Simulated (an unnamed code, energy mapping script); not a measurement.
# GaCo: energy mapping under r²SCAN

Wanted: the magnetic order of GaCo, its couplings and an estimate of its ordering temperature, by r²SCAN.

Main program and level: unnamed code; r²SCAN; plane waves, collinear spin, no spin–orbit coupling.

In doubt: warnings of the run leave room for a lower electronic state (step 5), so energies may not be the lowest and differences between runs may mislead.

### Step 1. The structure

Symmetry: Pm-3m, No. 221, cubic system. Conventional cell: a = 2.878 Å, b = 2.878 Å, c = 2.878 Å, α = 90.00°, β = 90.00°, γ = 90.00°. Ga has 8 Co at 2.49 Å nearest. Co has 8 Ga at 2.49 Å nearest. Farther neighbours are not listed.

Coordinates:

```cif
data_structure
_symmetry_space_group_name_H-M 'Pm-3m'
_symmetry_Int_Tables_number 221
_cell_length_a 2.8780
_cell_length_b 2.8780
_cell_length_c 2.8780
_cell_angle_alpha 90.000
_cell_angle_beta 90.000
_cell_angle_gamma 90.000
_cell_volume 23.84
loop_
_atom_site_label
_atom_site_type_symbol
_atom_site_symmetry_multiplicity
_atom_site_Wyckoff_symbol
_atom_site_fract_x
_atom_site_fract_y
_atom_site_fract_z
_atom_site_occupancy
Ga1 Ga 1 b 0.50000 0.50000 0.50000 1
Co1 Co 1 a 0.00000 0.00000 0.00000 1
```

The meta-GGA has less self-interaction than a GGA and tends to give larger moments than a GGA does.

### Step 2. Run 1 (parallel; cell A, 4 atoms)

The parallel order is the zero of energy for this cell and mesh.

input.yaml

```yaml
crystal:
  lattice:
    - [-2.878, 0.0, -2.878]
    - [0.0, -2.878, -2.878]
    - [-2.878, -2.878, 0.0]
  atoms:
    - { symbol: Ga, position: [0.25, 0.25, 0.25] }
    - { symbol: Ga, position: [0.75, 0.75, 0.75] }
    - { symbol: Co, position: [0.5, 0.5, 0.5], spin: 2.0 }
    - { symbol: Co, position: [0.0, 0.0, 0.0], spin: 2.0 }
magnetization:
  spin_polarized: true
kpoints:
  mp_grid: { grid: [12, 12, 12] }
hamiltonian:
  xc: r2scan
scf:
  occupations: { method: fermi_dirac, width: 0.1 }
output:
  eigenvalues: true
```

Launch:

```console
> dft run input.yaml --threads 4 --pin off --max-ram 8192MiB --backend cpu --events-out ev --progress --plain --runs-dir out
```

Numbers of over 12 decimals in the logs are rounded to 6 here.

The log of the run:

```text
Engine: dft, aarch64-unknown-linux-gnu
Pseudopotentials: kind: paw
Pseudopotential: Ga, paw, valence charge 13, recommended cutoff 500 eV (meta_gga), Ga.paw
Pseudopotential: Co, paw, valence charge 17, recommended cutoff 500 eV (meta_gga), Co.paw
Functional definition: r2SCAN
  parameter k0 = 0.174
  parameter k1 = 0.065
  parameter a1 = 4.9479
  exchange = r2scan_x(k0 = k0, k1 = k1, a1 = a1)
  correlation = r2scan_c
Crystal: 4 atoms, lattice volume = 47.676 Å³
Basis set: ecut = 500 eV, 1243 PW (Γ), exchange–correlation on 120×120×120 points (64 copies of the dense FFT grid, shifted against one another)
Bands: 39, of which v1, the nominal top of the filled ones, is band 30 counted from 1 (29 counted from 0)
Symmetry: 96 space group operations
Space group: Pm-3m (ITA 221), of the structure as read, at distance tolerance 3.6e-5 Å
Magnetic group: BNS 221.92 (UNI 1594), of the structure as read, at distance tolerance 3.6e-5 Å
k-points: 72 of 1728
Non-local potential: Ga, projectors of the file, l = 0: 2, l = 1: 2, l = 2: 3, l = 3: 1
Non-local potential: Co, projectors of the file, l = 0: 3, l = 1: 2, l = 2: 3, l = 3: 1
PAW form: soft (Blöchl's): semilocal exchange-correlation on the pseudo side does not see the compensation charge
PAW frozen core: Ga, regenerated for the run's functional (the file was generated under x = pbe(κ = 0.804, μ = 0.219515), c = pbe(β = 0.066725))
PAW frozen core: Co, regenerated for the run's functional (the file was generated under x = pbe(κ = 0.804, μ = 0.219515), c = pbe(β = 0.066725))
PAW one-centre angular grid: Ga, 590 points (default); XC on 160 Gauss nodes
PAW one-centre angular grid: Co, 590 points (default); XC on 160 Gauss nodes
Initial density: superposition of atomic densities (chi_scale 0.1, normalization cell)
Starting moments: Σ|m| = 4 μB on 2 of 4 sites
Initial wavefunctions: pseudopotential atomic-orbital guess
Functional: x = r2scan, c = r2scan; τ floored in thin density (d = 2e-4 eV/Å³)
iter 1 solved again at ethr=1.23e-3 eV; its pass at ethr=3.10e-3 eV (dr2=7.36e-1 eV) is discarded
SCF iter   1: F=—  HF=-17841.008772 eV  |F-HF|=—  |Δ(HF+E_count)|=         —  Δρ=3.08e-2 (↑3.08e-2 ↓2.57e-2)  dr2=7.70e-1  dr2_τ=1.97e-2  dr2_m=8.55e-2  M=3.003 μB ∫|m|=3.679 μB  β_m=1.00  ethr=1.23e-3  ⟨swp⟩=3.0  Hψ=29552  notcnv=0
Mixer restart at iter 1: flushing history
preconditioner: auto → Kerker (q_TF=auto, 2.835 Å⁻¹)  [metal: Δε(μ)=0.028 eV  Ē_g=14.191 eV  σ=0.100 eV  W_gap=0.07  n_scr=14 (ndim 8)  ℏωp=35.7 eV  f_vac=0.000  D(μ)=4.23/eV (n_scr^D=58)]
spin=Collinear: Kerker preconditioning applied to the charge; magnetization (m = ρ↑ − ρ↓) channel mixes plain (no charge-response kernel on spin).
SCF iter   2: F=—  HF=-17841.406483 eV  |F-HF|=—  |Δ(HF+E_count)|=   3.98e-1  Δρ=2.14e-2 (↑1.58e-2 ↓2.14e-2)  dr2=6.08e-1  dr2_τ=3.22e-3  dr2_m=1.13e-2  M=2.772 μB ∫|m|=3.609 μB  β_m=1.00  ethr=1.23e-3  ⟨swp⟩=3.2  Hψ=9866  notcnv=0  defer=45  κ⁻¹=1.0e0(r=1)
SCF iter   3: F=—  HF=-17842.092130 eV  |F-HF|=—  |Δ(HF+E_count)|=   6.86e-1  Δρ=2.27e-2 (↑1.37e-2 ↓2.27e-2)  dr2=5.87e-1  dr2_τ=1.41e-3  dr2_m=2.33e-2  M=2.651 μB ∫|m|=3.505 μB  β_m=1.00  ethr=1.01e-3  ⟨swp⟩=2.0  Hψ=7657  notcnv=0  defer=258  κ⁻¹=1.3e-2(r=2)
SCF iter   4: F=—  HF=-17843.201247 eV  |F-HF|=—  |Δ(HF+E_count)|=    1.11e0  Δρ=1.94e-2 (↑1.11e-2 ↓1.94e-2)  dr2=4.70e-1  dr2_τ=8.86e-4  dr2_m=1.95e-2  M=2.385 μB ∫|m|=3.231 μB  β_m=1.00  ethr=9.78e-4  ⟨swp⟩=2.3  Hψ=7771  notcnv=0  defer=260  κ⁻¹=7.1e-3(r=3)
SCF iter   5: F=—  HF=-17844.124991 eV  |F-HF|=—  |Δ(HF+E_count)|=   9.24e-1  Δρ=7.80e-3 (↑7.49e-3 ↓7.80e-3)  dr2=1.13e-1  dr2_τ=2.08e-3  dr2_m=8.16e-4  M=1.700 μB ∫|m|=2.455 μB  β_m=1.00  ethr=7.83e-4  ⟨swp⟩=3.5  Hψ=12963  notcnv=0  defer=270  κ⁻¹=1.4e-3(r=4)
SCF iter   6: F=—  HF=-17844.292226 eV  |F-HF|=—  |Δ(HF+E_count)|=         —  Δρ=2.59e-2 (↑2.59e-2 ↓1.64e-2)  dr2=2.34e-2  dr2_τ=1.60e-3  dr2_m=1.91e-1  M=1.174 μB ∫|m|=1.828 μB  β_m=1.00  ethr=1.88e-4  ⟨swp⟩=2.2  Hψ=10034  notcnv=0  defer=281
Mixer restart at iter 6: flushing history
SCF iter   7: F=—  HF=-17844.288801 eV  |F-HF|=—  |Δ(HF+E_count)|=   3.42e-3  Δρ=1.12e-2 (↑1.12e-2 ↓2.83e-3)  dr2=2.25e-2  dr2_τ=7.90e-4  dr2_m=1.63e-2  M=1.088 μB ∫|m|=1.698 μB  β_m=1.00  ethr=3.89e-5  ⟨swp⟩=2.0  Hψ=9693  notcnv=0  defer=281  κ⁻¹=1.0e0(r=1)
[...]
SCF iter  10: F=—  HF=-17844.339219 eV  |F-HF|=—  |Δ(HF+E_count)|=   5.20e-4  Δρ=9.71e-4 (↑7.30e-4 ↓9.71e-4)  dr2=3.23e-4  dr2_τ=1.06e-5  dr2_m=9.65e-5  M=0.927 μB ∫|m|=1.415 μB  β_m=1.00  ethr=2.03e-6  ⟨swp⟩=2.0  Hψ=8833  notcnv=0  defer=286  κ⁻¹=6.6e-4(r=4)
SCF iter  11: F=—  HF=-17844.340085 eV  |F-HF|=—  |Δ(HF+E_count)|=   8.66e-4  Δρ=8.68e-4 (↑2.61e-4 ↓8.68e-4)  dr2=2.29e-4  dr2_τ=3.55e-6  dr2_m=6.84e-5  M=0.916 μB ∫|m|=1.399 μB  β_m=1.00  ethr=5.39e-7  ⟨swp⟩=2.1  Hψ=10062  notcnv=0  defer=287  κ⁻¹=1.0e-4(r=5)
SCF iter  12: F=—  HF=-17844.340050 eV  |F-HF|=—  |Δ(HF+E_count)|=   3.49e-5  Δρ=7.28e-4 (↑2.66e-4 ↓7.28e-4)  dr2=1.37e-4  dr2_τ=2.75e-6  dr2_m=6.28e-5  M=0.916 μB ∫|m|=1.400 μB  β_m=1.00  ethr=3.82e-7  ⟨swp⟩=1.0  Hψ=5627  notcnv=0  defer=287  κ⁻¹=4.7e-6(r=6)
SCF iter  13: F=—  HF=-17844.340613 eV  |F-HF|=—  |Δ(HF+E_count)|=   5.63e-4  Δρ=3.37e-4 (↑1.16e-4 ↓3.37e-4)  dr2=6.23e-5  dr2_τ=1.41e-7  dr2_m=7.19e-6  M=0.892 μB ∫|m|=1.362 μB  β_m=1.00  ethr=2.29e-7  ⟨swp⟩=2.0  Hψ=9999  notcnv=0  defer=287  κ⁻¹=1.2e-6(r=7)
SCF iter  14: F=—  HF=-17844.340649 eV  |F-HF|=—  |Δ(HF+E_count)|=   3.61e-5  Δρ=4.63e-5 (↑3.43e-5 ↓4.63e-5)  dr2=1.33e-6  dr2_τ=3.37e-8  dr2_m=2.11e-7  M=0.883 μB ∫|m|=1.347 μB  β_m=1.00  ethr=1.04e-7  ⟨swp⟩=2.0  Hψ=9434  notcnv=0  defer=286  κ⁻¹=7.6e-7(r=8)
SCF iter  15: F=—  HF=-17844.340658 eV  |F-HF|=—  |Δ(HF+E_count)|=   8.43e-6  Δρ=2.16e-5 (↑2.00e-5 ↓2.16e-5)  dr2=3.65e-7  dr2_τ=1.12e-8  dr2_m=1.23e-8  M=0.882 μB ∫|m|=1.346 μB  β_m=1.00  ethr=2.22e-9  ⟨swp⟩=2.0  Hψ=10047  notcnv=0  defer=286  κ⁻¹=1.5e-6(r=8)
SCF iter  16: F=—  HF=-17844.340663 eV  |F-HF|=—  |Δ(HF+E_count)|=   5.24e-6  Δρ=3.54e-5 (↑3.54e-5 ↓7.15e-6)  dr2=3.50e-7  dr2_τ=5.06e-9  dr2_m=1.61e-7  M=0.880 μB ∫|m|=1.344 μB  β_m=1.00  ethr=6.09e-10  ⟨swp⟩=2.3  Hψ=10135  notcnv=0  defer=286  κ⁻¹=2.3e-6(r=8)
SCF iter  17: F=—  HF=-17844.340663 eV  |F-HF|=—  |Δ(HF+E_count)|=   1.78e-7  Δρ=9.80e-6 (↑9.80e-6 ↓4.44e-6)  dr2=1.73e-8  dr2_τ=7.94e-10  dr2_m=1.81e-8  M=0.880 μB ∫|m|=1.343 μB  β_m=1.00  ethr=5.83e-10  ⟨swp⟩=2.0  Hψ=8328  notcnv=0  defer=286  κ⁻¹=1.3e-5(r=8)
SCF iter  18: F=—  HF=-17844.340663 eV  |F-HF|=—  |Δ(HF+E_count)|=   1.97e-7  Δρ=1.29e-5 (↑1.29e-5 ↓1.16e-5)  dr2=2.13e-9  dr2_τ=9.09e-10  dr2_m=6.37e-8  M=0.880 μB ∫|m|=1.343 μB  β_m=1.00  ethr=2.89e-11  ⟨swp⟩=6.8  Hψ=21104  notcnv=0  κ⁻¹=5.6e-7(r=8)
SCF iter  19: F=-17844.340663 eV  HF=-17844.340663 eV  |F-HF|=5.00e-9  |Δ(HF+E_count)|=   8.03e-8  Δρ=4.21e-6 (↑4.21e-6 ↓2.22e-6)  dr2=2.00e-9  dr2_τ=8.39e-11  dr2_m=4.00e-9  M=0.880 μB ∫|m|=1.343 μB  ethr=3.55e-12  ⟨swp⟩=3.9  Hψ=15842  notcnv=0
SCF 1 converged in 19 iterations: F = -17844.340663 eV  dr2 = 2.00e-9
  greatest PAW one-centre occupation: 1.004 electrons in one spin orbital (limit 2), on the Co atom at site 3 (counted from 0), in its partial waves of l = 1
this state was not tested for a lower state beside it, because the mixer in use, unlike msr1, does not test its closes by its own steps (another_mixer; see scf.mixing.algorithm and scf.lower_state_search)
SCF converged after 19 iterations
Magnetization: 0.8797 μB (30.4398 up, 29.5602 down)
Absolute magnetization: 1.3418 μB (∫|ρ↑−ρ↓|, with the PAW one-centre terms)
Spin contamination: 0.0953 ħ² per cell (⟨S²⟩ above its minimum at these occupations)
Per-site moments (μB) at R_I (Å): [(-0.028714, 1.028124), (-0.028714, 1.028124), (0.550408, 1.028124), (0.550408, 1.028124)]
Free energy (F): -17844.340663 eV
Harris-Foulkes:  -17844.340663 eV  (|F-HF|=5.00e-9)
Internal energy: -17844.274238 eV  (E = F + TS)
E sigma→0 (E₀):  -17844.307451 eV
Entropy (-TS):   -0.066425 eV (-16.606 meV/atom)
Fermi energy:    16.543991 eV
--- Per-component energies (eV) ---
  E_band       = -495.187086
  E_kinetic    = 1146.566140
  E_local      = -8981.112569  (includes V_loc(G=0)·N_el)
  E_nonlocal   = 1780.235308
  E_hartree    = 3994.077461
  E_xc         = -440.975146
  E_vxc        = -581.204722  (∫ρ·V_xc dr)
  E_paw        = -7065.936076  (= ΣΔE_a)
  E_vpaw       = -1883.962561  (= ΣTr[D̂ρ^β])
  E_aug_tail   = 0.000011  (compensation charges beyond the density's cutoff)
  E_vtau       = 36.140812  (kinetic-family band-sum trace: ∫τ·v_τ [+ j·A + Jᵃ·Aᵃ] dr)
  E_ewald      = -8275.232815
  E_core_change = -1.896552  (= ΣΔE_core)
  E_smearing   = -0.066425  (= −TS)
  E_closure    = 0.000000  (closes the sum)
  Σ components = -17844.340663   (vs F -17844.340663, Δ=0.00e0)
--- Band table (eV; the first three rows and the last of 144) ---
  k-point 0 ↑: bands = [... 26 lower, 15.7408, 15.9006, 15.9006, 17.8099, 20.7318, 20.7318, 20.7318, 21.5776, ... 5 higher]
  k-point 1 ↑: bands = [... 26 lower, 15.7093, 15.8338, 15.8338, 17.9395, 19.4786, 20.3703, 20.3703, 22.0342, ... 5 higher]
  k-point 2 ↑: bands = [... 26 lower, 15.6135, 15.6501, 15.6501, 17.5625, 18.8481, 19.9442, 19.9442, 21.4969, ... 5 higher]
  k-point 71 ↓: bands = [... 26 lower, 15.2738, 15.2738, 15.7976, 15.7976, 17.6344, 17.6344, 21.8130, 21.8130, ... 5 higher]
```

It took 16 s on 4 threads of Arm Neoverse V2, shared host; peak memory 0.67 GiB; 61 s of CPU time.

Spin moment in the sphere by atom:

```tsv
atom	spin moment in the sphere (μB)
Ga1	-0.029
Ga2	-0.029
Co3	0.550
Co4	0.550
```

The run ends ferromagnetic.

### Step 3. Order 2: compensated +−, cell A of 4 atoms

This order reverses 6 of the 6 neighbours at 2.88 Å and 0 of the 12 neighbours at 4.07 Å, counted for an average magnetic atom.

Edit input.yaml of step 2 so:

```diff
@@ -9,3 +9,3 @@
     - { symbol: Co, position: [0.5, 0.5, 0.5], spin: 2.0 }
-    - { symbol: Co, position: [0.0, 0.0, 0.0], spin: 2.0 }
+    - { symbol: Co, position: [0.0, 0.0, 0.0], spin: -2.0 }
 magnetization:
```

The log of the run:

```text
[...]
Crystal: 4 atoms, lattice volume = 47.676 Å³
Basis set: ecut = 500 eV, 1243 PW (Γ), exchange–correlation on 120×120×120 points (64 copies of the dense FFT grid, shifted against one another)
Bands: 39, of which v1, the nominal top of the filled ones, is band 30 counted from 1 (29 counted from 0)
Symmetry: 48 space group operations
[...]
k-points: 72 of 1728
[...]
Starting moments: Σ|m| = 4 μB on 2 of 4 sites
Starting magnetic order: antiferromagnet; a translation exchanges its spin sublattices: spin-degenerate at every k-point
[...]
SCF iter  33: F=-17844.292846 eV  HF=-17844.292846 eV  |F-HF|=2.29e-10  |Δ(HF+E_count)|=   1.65e-9  Δρ=8.34e-7 (↑8.34e-7 ↓8.34e-7)  dr2=8.40e-10  dr2_τ=3.06e-12  dr2_m=4.67e-12  M=0.000 μB ∫|m|=0.000 μB  ethr=1.24e-11  ⟨swp⟩=3.0  Hψ=6177  notcnv=0
SCF 1 converged in 33 iterations: F = -17844.292846 eV  dr2 = 8.40e-10
[...]
Starting moments: Σ|m| = 4 μB on 2 of 4 sites; this step starts from the density that it was given
[...]
the translation (0.5, 0.5, 0.5) carries every atom to within crystal.symmetry.tolerance of an atom of its element with the starting moment reversed, but both spin channels are solved: the run starts from a saved state that isn't shown to keep it, or this solve from the single point that its walk made first
[...]
SCF 2 converged in 7 iterations: F = -17844.340663 eV  dr2 = 2.76e-10
[...]
SCF 3 converged in 2 iterations: F = -17844.340663 eV  dr2 = 1.65e-10
[...]
WARN: the starting moments were not kept: 1 of 2 ended reversed and 1 kept their direction, counting a site from 0.1 of the cell's largest site moment. The largest reversed, site 2 (counted from 0, in the order of the report's site_moments_mub), started with +2.0 μB and closes at -5.5e-1 μB in its sphere. The starting moments cancel, and the net magnetisation is 8.8e-1 μB in size, over 0.1 of its absolute magnetisati [...]
at 1 of the mixer's solves, all of them in the SCFs whose states led to this one, it left a direction of its history that read negative out of its fit and stepped the other way along it
SCF converged after 2 iterations
Stability not told: the lowest value that the SCF's own minimisation read on its close, 1.4e-1 (residual 2.7e-7), is positive but too near zero to vouch for directions that it does not look along: no lower mode is shown, and none is ruled out
Magnetization: -0.8796 μB (29.5602 up, 30.4398 down)
Absolute magnetization: 1.3417 μB (∫|ρ↑−ρ↓|, with the PAW one-centre terms)
[...]
Per-site moments (μB) at R_I (Å): [(0.028712, 1.028124), (0.028712, 1.028124), (-0.550377, 1.028124), (-0.550377, 1.028124)]
Free energy (F): -17844.340663 eV
[...]
Internal energy: -17844.274238 eV  (E = F + TS)
E sigma→0 (E₀):  -17844.307451 eV
Entropy (-TS):   -0.066425 eV (-16.606 meV/atom)
Fermi energy:    16.544005 eV
[...]
--- Band table (eV; the first three rows and the last of 144) ---
  k-point 0 ↑: bands = [... 26 lower, 16.0668, 17.4336, 17.4336, 17.7888, 20.5506, 20.5506, 20.5506, 21.7312, ... 5 higher]
  k-point 1 ↑: bands = [... 26 lower, 16.0331, 17.3260, 17.3260, 17.9559, 19.4126, 20.3193, 20.3193, 22.0441, ... 5 higher]
  k-point 2 ↑: bands = [... 26 lower, 15.9371, 17.0391, 17.0391, 17.6610, 18.7958, 20.0353, 20.0353, 21.6077, ... 5 higher]
  k-point 71 ↓: bands = [... 26 lower, 14.9882, 14.9882, 15.4874, 15.4874, 16.2222, 16.2222, 21.7326, 21.7326, ... 5 higher]
```

It took 76 s on 4 threads; peak memory 1.3 GiB.

Spin moment in the sphere by atom:

```tsv
atom	spin moment in the sphere (μB)
Ga1	0.029
Ga2	0.029
Co3	-0.550
Co4	-0.550
```

The run ends ferromagnetic, not as typed: a moment turned or collapsed in the SCF or in the program's search for a lower state.

### Step 4. Run 3 (parallel; cell B, 4 atoms)

The parallel order again, as the reference for this cell.

This run holds the same structure in another cell (a 4.070 → 2.878 Å, b 4.070 → 2.878 Å, c 4.070 → 5.756 Å, α 60.0 → 90.0°, β 60.0 → 90.0°, γ 60.0 → 90.0°).

input.yaml, the sections that differ from step 3:

```yaml
crystal:
  lattice:
    - [2.878, 0.0, 0.0]
    - [0.0, 2.878, 0.0]
    - [0.0, 0.0, 5.756]
  atoms:
    - { symbol: Ga, position: [0.5, 0.5, 0.25] }
    - { symbol: Ga, position: [0.5, 0.5, 0.75] }
    - { symbol: Co, position: [0.0, 0.0, 0.0], spin: 2.0 }
    - { symbol: Co, position: [0.0, 0.0, 0.5], spin: 2.0 }
kpoints:
  mp_grid: { grid: [13, 13, 7] }
# magnetization, hamiltonian, scf, output: as in step 3
```

The log of the run:

```text
[...]
Crystal: 4 atoms, lattice volume = 47.676 Å³
Basis set: ecut = 500 eV, 1229 PW (Γ), exchange–correlation on 96×96×180 points (64 copies of the dense FFT grid, shifted against one another)
Bands: 39, of which v1, the nominal top of the filled ones, is band 30 counted from 1 (29 counted from 0)
Symmetry: 32 space group operations
[...]
k-points: 112 of 1183
[...]
k-point 0 ↑: bands = [... 26 lower, 15.6842, 15.9714, 15.9714, 16.0484, 17.0754, 22.2459, 22.2459, 22.2542, ... 5 higher]
  k-point 1 ↑: bands = [... 26 lower, 15.6842, 15.9142, 15.9142, 16.0484, 17.0858, 21.4677, 22.4228, 22.4228, ... 5 higher]
  k-point 2 ↑: bands = [... 26 lower, 15.6843, 15.7750, 15.7750, 16.0484, 17.1615, 19.9433, 22.9285, 22.9285, ... 5 higher]
  k-point 111 ↓: bands = [... 26 lower, 15.8015, 16.5413, 16.6365, 17.3211, 17.5854, 17.9289, 18.8064, 19.0716, ... 5 higher]
[key lines of the parts left out:]
SCF converged after 2 iterations
Magnetization: 0.0000 μB (30.0000 up, 30.0000 down)
Free energy (F): -17844.398980 eV
Fermi energy:    16.624154 eV
```

Wall time 1.8 min (4 threads); peak memory 1.7 GiB.

The run ends antiferromagnetic, not as typed: a moment turned or collapsed in the SCF or in the program's search for a lower state.

### Step 5. Order 4: parallel, cell C of 4 atoms

A new cell needs its own zero of energy.

This run holds the same structure in another cell (b 2.878 → 4.070 Å, c 5.756 → 4.070 Å).

input.yaml, the sections that differ from step 4:

```yaml
crystal:
  lattice:
    - [-2.878, 0.0, 0.0]
    - [0.0, 2.878, 2.878]
    - [0.0, 2.878, -2.878]
  atoms:
    - { symbol: Ga, position: [0.5, 0.5, 0.0] }
    - { symbol: Ga, position: [0.5, 0.0, 0.5] }
    - { symbol: Co, position: [0.0, 0.0, 0.0], spin: 2.0 }
    - { symbol: Co, position: [0.0, 0.5, 0.5], spin: 2.0 }
kpoints:
  mp_grid: { grid: [13, 10, 10] }
# magnetization, hamiltonian, scf, output: as in step 4
```

The log of the run:

```text
[...]
Crystal: 4 atoms, lattice volume = 47.676 Å³
Basis set: ecut = 500 eV, 1243 PW (Γ), exchange–correlation on 96×120×120 points (64 copies of the dense FFT grid, shifted against one another)
Bands: 39, of which v1, the nominal top of the filled ones, is band 30 counted from 1 (29 counted from 0)
Symmetry: 32 space group operations
[...]
k-points: 147 of 1300
[...]
k-point 0 ↑: bands = [... 26 lower, 15.2433, 15.7380, 15.7380, 15.7380, 15.8629, 18.9979, 19.8451, 22.2647, ... 5 higher]
  k-point 1 ↑: bands = [... 26 lower, 15.2548, 15.6733, 15.6889, 15.7252, 15.9457, 19.1473, 20.2356, 21.8600, ... 5 higher]
  k-point 2 ↑: bands = [... 26 lower, 15.2883, 15.4800, 15.5637, 15.6884, 16.1976, 19.2856, 20.9477, 21.2894, ... 5 higher]
  k-point 146 ↓: bands = [... 26 lower, 15.5339, 15.5339, 15.5488, 15.5488, 17.4070, 17.4070, 19.3141, 19.3141, ... 5 higher]
[key lines of the parts left out:]
SCF converged after 18 iterations
Magnetization: 0.8877 μB (30.4438 up, 29.5562 down)
Free energy (F): -17844.340482 eV
Fermi energy:    16.541811 eV
```

Run time: 28 s. Hardware: 4 threads; peak memory 0.84 GiB.

The run ends ferromagnetic. For each magnetic atom its energy differs from the parallel run of the first cell by 0.28 meV, an error that one common reference would have brought in.

### Step 6. Run 5 (compensated +−; cell C, 4 atoms)

This order reverses 4 of the 6 neighbours at 2.88 Å and 8 of the 12 neighbours at 4.07 Å, counted for an average magnetic atom.

Edit input.yaml of step 5 so:

```diff
@@ -9,3 +9,3 @@
     - { symbol: Co, position: [0.0, 0.0, 0.0], spin: 2.0 }
-    - { symbol: Co, position: [0.0, 0.5, 0.5], spin: 2.0 }
+    - { symbol: Co, position: [0.0, 0.5, 0.5], spin: -2.0 }
 magnetization:
```

The log of the run:

```text
[...]
Crystal: 4 atoms, lattice volume = 47.676 Å³
Basis set: ecut = 500 eV, 1243 PW (Γ), exchange–correlation on 96×120×120 points (64 copies of the dense FFT grid, shifted against one another)
Bands: 39, of which v1, the nominal top of the filled ones, is band 30 counted from 1 (29 counted from 0)
Symmetry: 16 space group operations
[...]
k-points: 147 of 1300
[...]
k-point 0 ↑: bands = [... 26 lower, 15.1788, 15.8268, 15.9764, 15.9764, 16.7549, 19.1249, 20.1328, 22.2442, ... 5 higher]
  k-point 1 ↑: bands = [... 26 lower, 15.1860, 15.7710, 15.9309, 15.9679, 16.8000, 19.2775, 20.4701, 21.8797, ... 5 higher]
  k-point 2 ↑: bands = [... 26 lower, 15.2053, 15.6392, 15.8180, 15.9450, 16.9442, 19.4350, 21.0368, 21.3133, ... 5 higher]
  k-point 146 ↓: bands = [... 26 lower, 14.9954, 15.3158, 15.3158, 15.6786, 16.2190, 17.2594, 19.1657, 19.1657, ... 5 higher]
[key lines of the parts left out:]
SCF converged after 19 iterations
Magnetization: 0.0000 μB (30.0000 up, 30.0000 down)
Free energy (F): -17844.378896 eV
Fermi energy:    16.814469 eV
```

It took 17 s on 4 threads; peak memory 0.81 GiB.

The run ends antiferromagnetic, 23.68 meV a magnetic atom below the parallel order of its cell (energies taken at zero occupation width, not the printed F).

[end of part 1 of 2]

[Logs and program files are shortened in this print: banners, set-up blocks, solver, clock and traceback lines can be left out without a mark of their own.]

[Logs are printed without paths, hosts, clocks, repeated set-up lines and the standing remarks that a program may print on its own settings, such as how far it seeks lower states.]

[Hosts, paths, dates, database ids (printed as entryN), source tags and the programs' standing remarks are cut or masked in the printed files.]

[Where a cell is said to come from a database of computed structures, the database is the Materials Project.]
